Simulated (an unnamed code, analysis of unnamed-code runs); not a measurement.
**How often does N try the jump in Al3GaN4 (Pm)?**

Aim: the prefactor of a hop in Al3GaN4 (Pm) (V_N hop (3.1 Å), charge 0) from the modes of the moving atom at the start and at the top of a path found beforehand. Model: a cell of 96 host atoms with 1 N taken out.

Main program and level: unnamed code; plane-wave PAW DFT, PBEsol; finite-difference force constants of the moving atom alone.

## (1) Starting point

The cell holds 95 atoms: 36 Al, 12 Ga and 47 N. Its edges and angles: a = 10.087 Å, b = 9.390 Å, c = 10.836 Å, α = 90.0°, β = 90.0°, γ = 90.0°. It derives from Al3GaN4 (space group Pm). Nearest the centre at fractional (0.437, 0.500, 0.502): Al66 at 1.08 Å, N23 at 1.58 Å, Al25 at 2.06 Å, Al75 at 2.37 Å, Al90 at 2.48 Å, N48 at 2.61 Å, N84 at 2.62 Å, N32 at 2.69 Å.

The cell's shortest repeat is 9.4 Å.

## (2) Vibrations of the moving atom at the start point

Harmonic transition-state theory takes the prefactor from the modes at the minimum and at the top. Only the moving atom is displaced, by 0.02 Å, which takes six displaced runs and a reference; the host's atoms are held.

File q0_M1.start.modes/input.yaml:

```yaml
crystal:
  lattice:
    - [10.08692303, 0.0, 0.00025291]
    - [0.0, 9.39015873, 0.0]
    - [-0.00644803, 0.0, 10.83602103]
  atoms:
    - { symbol: Al, position: [0.24997725, 0.16607918, 0.08276152] }
    - { symbol: Al, position: [-5.233e-05, 0.16634677, 0.41707623] }
    - { symbol: Al, position: [0.00043252, 0.00010387, 0.16565025] }
    - { symbol: Ga, position: [0.24985315, -0.00084011, 0.33256469] }
    - { symbol: "N", position: [0.05571323, -3.924e-05, 0.33287311] }
    - { symbol: "N", position: [0.06100871, 0.16670112, 0.08310512] }
    - { symbol: "N", position: [0.3120305, 0.16602194, 0.4196058] }
    - { symbol: "N", position: [0.31154399, -0.00024328, 0.16251573] }
    - { symbol: Al, position: [0.2492576, 0.16537478, 0.58301809] }
    - { symbol: Al, position: [-7.758e-05, 0.16725026, 0.916998] }
    - { symbol: Al, position: [0.00170885, 5.033e-05, 0.66577691] }
    - { symbol: Ga, position: [0.2500118, -0.00018096, 0.83260674] }
    - { symbol: "N", position: [0.05605855, 0.00043061, 0.83314779] }
    - { symbol: "N", position: [0.06048869, 0.16720467, 0.58332853] }
    - { symbol: "N", position: [0.31276455, 0.16653702, 0.91933869] }
    - { symbol: "N", position: [0.31243897, -0.00083781, 0.66268294] }
    - { symbol: Al, position: [0.25000657, 0.49975776, 0.08333119] }
    - { symbol: Al, position: [-0.00054707, 0.50023066, 0.41844333] }
    - { symbol: Al, position: [0.00012091, 0.33342678, 0.16539922] }
    - { symbol: Ga, position: [0.24782252, 0.33172916, 0.33186532] }
    - { symbol: "N", position: [0.05378828, 0.33350356, 0.3331148] }
    - { symbol: "N", position: [0.06110188, 0.50025199, 0.08355382] }
    - { symbol: "N", position: [0.30881783, 0.49945636, 0.41758446] }
    - { symbol: "N", position: [0.31106995, 0.33263694, 0.16232955] }
    - { symbol: Al, position: [0.25161348, 0.49839704, 0.58237442] }
    - { symbol: Al, position: [0.00103146, 0.50054698, 0.91724668] }
    - { symbol: Al, position: [0.00039732, 0.3346279, 0.66539446] }
    - { symbol: Ga, position: [0.24900026, 0.33294629, 0.83300303] }
    - { symbol: "N", position: [0.05474892, 0.33380251, 0.83288744] }
    - { symbol: "N", position: [0.06227209, 0.50099178, 0.58379107] }
    - { symbol: "N", position: [0.31309092, 0.49920405, 0.91990763] }
    - { symbol: "N", position: [0.30907835, 0.33176315, 0.66338884] }
    - { symbol: Al, position: [0.25031527, 0.83287784, 0.08329856] }
    - { symbol: Al, position: [0.00091804, 0.83348178, 0.41742465] }
    - { symbol: Al, position: [-0.00028408, 0.66664321, 0.1659788] }
    - { symbol: Ga, position: [0.24832502, 0.66645629, 0.33188118] }
    - { symbol: "N", position: [0.05402147, 0.66654777, 0.33318069] }
    - { symbol: "N", position: [0.0613562, 0.83315484, 0.08384704] }
    - { symbol: "N", position: [0.31311837, 0.83228756, 0.41888236] }
    - { symbol: "N", position: [0.31174909, 0.66628916, 0.16264219] }
    - { symbol: Al, position: [0.25350027, 0.83186337, 0.58286638] }
    - { symbol: Al, position: [0.0015955, 0.83358353, 0.91748537] }
    - { symbol: Al, position: [0.0048344, 0.66840083, 0.66647192] }
    - { symbol: Ga, position: [0.25296478, 0.66591988, 0.83234568] }
    - { symbol: "N", position: [0.05883651, 0.66704467, 0.8335199] }
    - { symbol: "N", position: [0.0646487, 0.83396932, 0.58310253] }
    - { symbol: "N", position: [0.31322264, 0.83343, 0.91973279] }
    - { symbol: "N", position: [0.3183769, 0.6636505, 0.66160057] }
    - { symbol: Al, position: [0.74992069, 0.16703509, 0.08307147] }
    - { symbol: Al, position: [0.50024924, 0.16580809, 0.41702668] }
    - { symbol: Al, position: [0.50047492, 6.52e-06, 0.16534594] }
    - { symbol: Ga, position: [0.74932243, -1.774e-05, 0.3329722] }
    - { symbol: "N", position: [0.55527171, -0.00178001, 0.3326651] }
    - { symbol: "N", position: [0.56101472, 0.16612009, 0.08064623] }
    - { symbol: "N", position: [0.81249864, 0.16655539, 0.41979951] }
    - { symbol: "N", position: [0.81146818, 0.00056307, 0.16309569] }
    - { symbol: Al, position: [0.75071328, 0.16763071, 0.58325973] }
    - { symbol: Al, position: [0.5004723, 0.16778439, 0.91420794] }
    - { symbol: Al, position: [0.50113255, -0.00078043, 0.66612286] }
    - { symbol: Ga, position: [0.7505495, 0.00042517, 0.83310223] }
    - { symbol: "N", position: [0.55637362, -0.00025277, 0.83300421] }
    - { symbol: "N", position: [0.56271893, 0.16333579, 0.58265484] }
    - { symbol: "N", position: [0.81197573, 0.16823105, 0.91933265] }
    - { symbol: "N", position: [0.81302212, 0.00173844, 0.66329134] }
    - { symbol: Al, position: [0.74995968, 0.49995545, 0.0835742] }
    - { symbol: Al, position: [0.49605915, 0.48874243, 0.41926483] }
    - { symbol: Al, position: [0.50013556, 0.33200664, 0.16322218] }
    - { symbol: Ga, position: [0.74972517, 0.33314412, 0.33320504] }
    - { symbol: "N", position: [0.55653607, 0.32906262, 0.32891514] }
    - { symbol: "N", position: [0.56109176, 0.49906019, 0.08239729] }
    - { symbol: "N", position: [0.80959749, 0.49999601, 0.42339791] }
    - { symbol: "N", position: [0.81154447, 0.3336069, 0.16308452] }
    - { symbol: Al, position: [0.74965651, 0.50832142, 0.58886169] }
    - { symbol: Al, position: [0.50075467, 0.499908, 0.91597168] }
    - { symbol: Al, position: [0.49776742, 0.33331981, 0.65597407] }
    - { symbol: Ga, position: [0.74858571, 0.33497013, 0.8319312] }
    - { symbol: "N", position: [0.55432449, 0.33539576, 0.82665404] }
    - { symbol: "N", position: [0.81300915, 0.50068013, 0.92008005] }
    - { symbol: "N", position: [0.80991143, 0.33636683, 0.66202076] }
    - { symbol: Al, position: [0.75018583, 0.83340594, 0.08450819] }
    - { symbol: Al, position: [0.50077668, 0.83100856, 0.41717867] }
    - { symbol: Al, position: [0.50051249, 0.66438805, 0.16723317] }
    - { symbol: Ga, position: [0.748484, 0.66591581, 0.33460448] }
    - { symbol: "N", position: [0.55421205, 0.66029252, 0.33707857] }
    - { symbol: "N", position: [0.56130901, 0.83219276, 0.08539937] }
    - { symbol: "N", position: [0.81286238, 0.83353376, 0.42005907] }
    - { symbol: "N", position: [0.8105964, 0.66633506, 0.16420801] }
    - { symbol: Al, position: [0.75190984, 0.83538722, 0.58376568] }
    - { symbol: Al, position: [0.50086721, 0.83440748, 0.91902512] }
    - { symbol: Al, position: [0.50971726, 0.66616834, 0.6669032] }
    - { symbol: Ga, position: [0.75115736, 0.66807362, 0.83410161] }
    - { symbol: "N", position: [0.55704478, 0.66829948, 0.83570508] }
    - { symbol: "N", position: [0.56289609, 0.83387388, 0.58287224] }
    - { symbol: "N", position: [0.81362576, 0.83446938, 0.92126909] }
    - { symbol: "N", position: [0.81780995, 0.67292855, 0.66583701] }
  symmetry: { detect: false }
basis:
  ecutwfc: 420
  xc_grid: 2
hamiltonian:
  xc: pbesol
kpoints:
  mp_grid: { grid: [1, 1, 1], shift: [0.25, 0.25, 0.25] }
magnetization:
  spin_polarized: true
  initial_magnetization: 1
  spin_locking: { lock_magnetization: hard }
scf:
  occupations: { method: fixed }
  max_iter: 150
phonons:
  supercell: [1, 1, 1]
  displaced_sites: [22]
  amplitude: 0.02
```

Command:

```console
$ dft run input.yaml --threads 32 --pin off --max-ram 84787MiB --backend cuda --events-out ev --progress --plain --runs-dir out --max-vram 78GiB
```

Numbers of over 12 decimals in the logs are rounded to 6 here.

What it wrote:

```text
[... repeated set-up lines and file paths are left out, and long positions are rounded to six places ...]
Engine: dft, aarch64-unknown-linux-gnu
Pseudopotentials: kind: paw
Pseudopotential: Al, paw, valence charge 3, recommended cutoff 420 eV (normal), Al.paw
Pseudopotential: Ga, paw, valence charge 13, recommended cutoff 420 eV (normal), Ga.paw
Pseudopotential: N, paw, valence charge 5, recommended cutoff 420 eV (normal), N.paw
Functional definition: PBEsol
  exchange = pbesol_x
  correlation = pbesol_c
Crystal: 95 atoms, lattice volume = 1026.364 Å³
Basis set: ecut = 420 eV, 20007 PW (Γ), exchange–correlation on 144×128×150 points (8 copies of the dense FFT grid, shifted against one another)
Bands: 345, of which v1, the nominal top of the filled ones, is band 250 counted from 1 (249 counted from 0)
Symmetry: 1 space group operations
k-points: 1
Non-local potential: Al, projectors of the file, l = 0: 2, l = 1: 2, l = 2: 1
Non-local potential: Ga, projectors of the file, l = 0: 2, l = 1: 2, l = 2: 3, l = 3: 1
Non-local potential: N, projectors of the file, l = 0: 2, l = 1: 2, l = 2: 1
PAW form: soft (Blöchl's): semilocal exchange-correlation on the pseudo side does not see the compensation charge
PAW frozen core: Al, regenerated for the run's functional, and the local potential with it (the file was generated under x = pbe(κ = 0.804, μ = 0.219515), c = pbe(β = 0.066725))
PAW frozen core: Ga, regenerated for the run's functional, and the local potential with it (the file was generated under x = pbe(κ = 0.804, μ = 0.219515), c = pbe(β = 0.066725))
PAW frozen core: N, regenerated for the run's functional, and the local potential with it (the file was generated under x = pbe(κ = 0.804, μ = 0.219515), c = pbe(β = 0.066725))
PAW one-centre angular grid: Al, 110 points (default); XC on 64 Gauss nodes
PAW one-centre angular grid: Ga, 590 points (default); XC on 64 Gauss nodes
PAW one-centre angular grid: N, 110 points (default); XC on 64 Gauss nodes
Initial density: superposition of atomic densities (chi_scale 0.1, normalization cell, long waves kept (reshape's long-wave potential 0.27 eV rms))
Starting moments: Σ|m| = 1 μB on 95 of 95 sites
Initial wavefunctions: pseudopotential atomic-orbital guess
[...]
Functional: x = pbesol(κ = 0.804, μ = 0.123457), c = pbesol(β = 0.046)
SCF 1 converged in 11 iterations: F = -81703.834098 eV  dr2 = 1.36e-8
  greatest PAW one-centre occupation: 0.996 electrons in one spin orbital (limit 2), on the Ga atom at site 35 (counted from 0), in its partial waves of l = 2
a single point of the input's cell can leave the moments in the input for a lower state (scf.lower_state_search): this run first made a single point of its cell. [...]
[...]
Stability of the state it starts from, as read at its close in the collinear treatment: not read negative (Ritz values of 1 − χ₀K, real part plus size of imaginary part, from 1.0 to 1.1, by its mixing steps under no symmetry); [...]
Starting moments: Σ|m| = 1 μB on 95 of 95 sites; this step starts from the density that it was given
[...]
iter 1 solved again at ethr=3.47e-8 eV; its pass at ethr=3.10e-3 eV (dr2=1.73e-4 eV) is discarded
SCF iter   1: F=—  HF=-81703.833359 eV  |F-HF|=—  |Δ(HF+E_count)|=         —  Δρ=6.87e-7 (↑6.84e-7 ↓6.87e-7)  dr2=1.41e-8  dr2_m=5.67e-11  M=1.000 μB ∫|m|=1.075 μB  β_m=0.30  ethr=3.47e-8  ⟨swp⟩=3.5  Hψ=4091  notcnv=0  defer=186
eigensolver tolerance schedule: the retry pair's looser diagonalisation over-reported the residual by 12280.28 of it (diagonalisation noise at 0.16 of the residual, at the tolerance the schedule requests for it); [...]
preconditioner: auto → Resta (q_TF=auto, 2.419 Å⁻¹)  ε∞=4.2  [insulator: Δε(μ)=0.871 eV  Ē_g=14.545 eV  n_scr=252 (ndim 8)  ℏωp=25.9 eV  f_vac=0.000  ε∞_Penn≈4.2]
spin=Collinear: Resta preconditioning applied to the charge; magnetization (m = ρ↑ − ρ↓) channel mixes plain (no charge-response kernel on spin).
[...]
SCF 2 converged in 4 iterations: F = -81703.834098 eV  dr2 = 1.52e-10
[...]
SCF 3 converged in 9 iterations: F = -81703.830341 eV  dr2 = 4.64e-11
[...]
SCF 4 converged in 6 iterations: F = -81703.830319 eV  dr2 = 4.52e-11
[...]
SCF 5 converged in 9 iterations: F = -81703.830155 eV  dr2 = 1.76e-11
[...]
SCF 6 converged in 6 iterations: F = -81703.830054 eV  dr2 = 3.11e-11
[...]
SCF 7 converged in 9 iterations: F = -81703.829954 eV  dr2 = 5.48e-11
[...]
SCF 8 converged in 6 iterations: F = -81703.830042 eV  dr2 = 4.26e-11
SCF converged after 4 iterations
[...]
k-point 0 ↓: bands = ["-7.5442", "-7.2241", "-7.1718", "-7.1102", [... 54 left out ...] "-5.1870", "-5.1771", "-5.1760", "-5.1"]
--- Phonons: 6 displaced members + reference (amplitude 0.02 Å, Σ member SCF iterations 45) ---
  symmetry images taken by strict's conditions (phonons.symmetry_images: auto; settled by no image being taken that strict refuses)
  force constants formed among 1 of 95 sites (N 22); the other 94 at rest. The modes move the named sites alone.
  the frequencies, the zero-point energy and the sums are of the block with the acoustic sum rule laid on its rows. Row sums over every site: 1.7e-4 eV/Å² at the most
  transpose residual: 3.8e-3 eV/Å²
  largest component of a force at the reference: 5.3e-3 eV/Å on a named site, 1.3e-2 eV/Å on a site at rest
  frequencies among the named sites at Γ of the cell (cm⁻¹): 597.55 625.32 635.41
  unstable modes among the named sites: 0
  frequencies as built, with no sum rule (cm⁻¹): 597.55 625.32 635.41
  zero-point energy: 0.115199 eV/cell   skipped modes (ω ≤ 0): 0
  not written: the harmonic force-constant file, the file of eigenvectors (these modes' are written with the force constants), the density of states and the dispersion, which are of every site
```

Elapsed: 5.7 s, on 1 × NVIDIA GB200 with 32 threads of Arm Neoverse V2, shared host; peak memory 2.4 GiB.

This step gave:

| Property | Result |
| --- | --- |
| free energy | -81703.8341 eV |
| total moment | 1 μB |
| integral of the absolute spin density | 1.080 μB |
| spin contamination | 0.004106 |
| frequencies of moving atom | 597.6, 625.3, 635.4 cm⁻¹ (negative: imaginary) |

The three modes are 598, 625 and 635 cm⁻¹: all real, a minimum for this atom with the others held.

(Part 1 of 2 ends here.)

[Logs are printed without paths, hosts, clocks, repeated set-up lines and the standing remarks that a program may print on its own settings, such as how far it seeks lower states.]

[Hosts, paths, dates, database ids (printed as entryN), source tags and the programs' standing remarks are cut or masked in the printed files.]
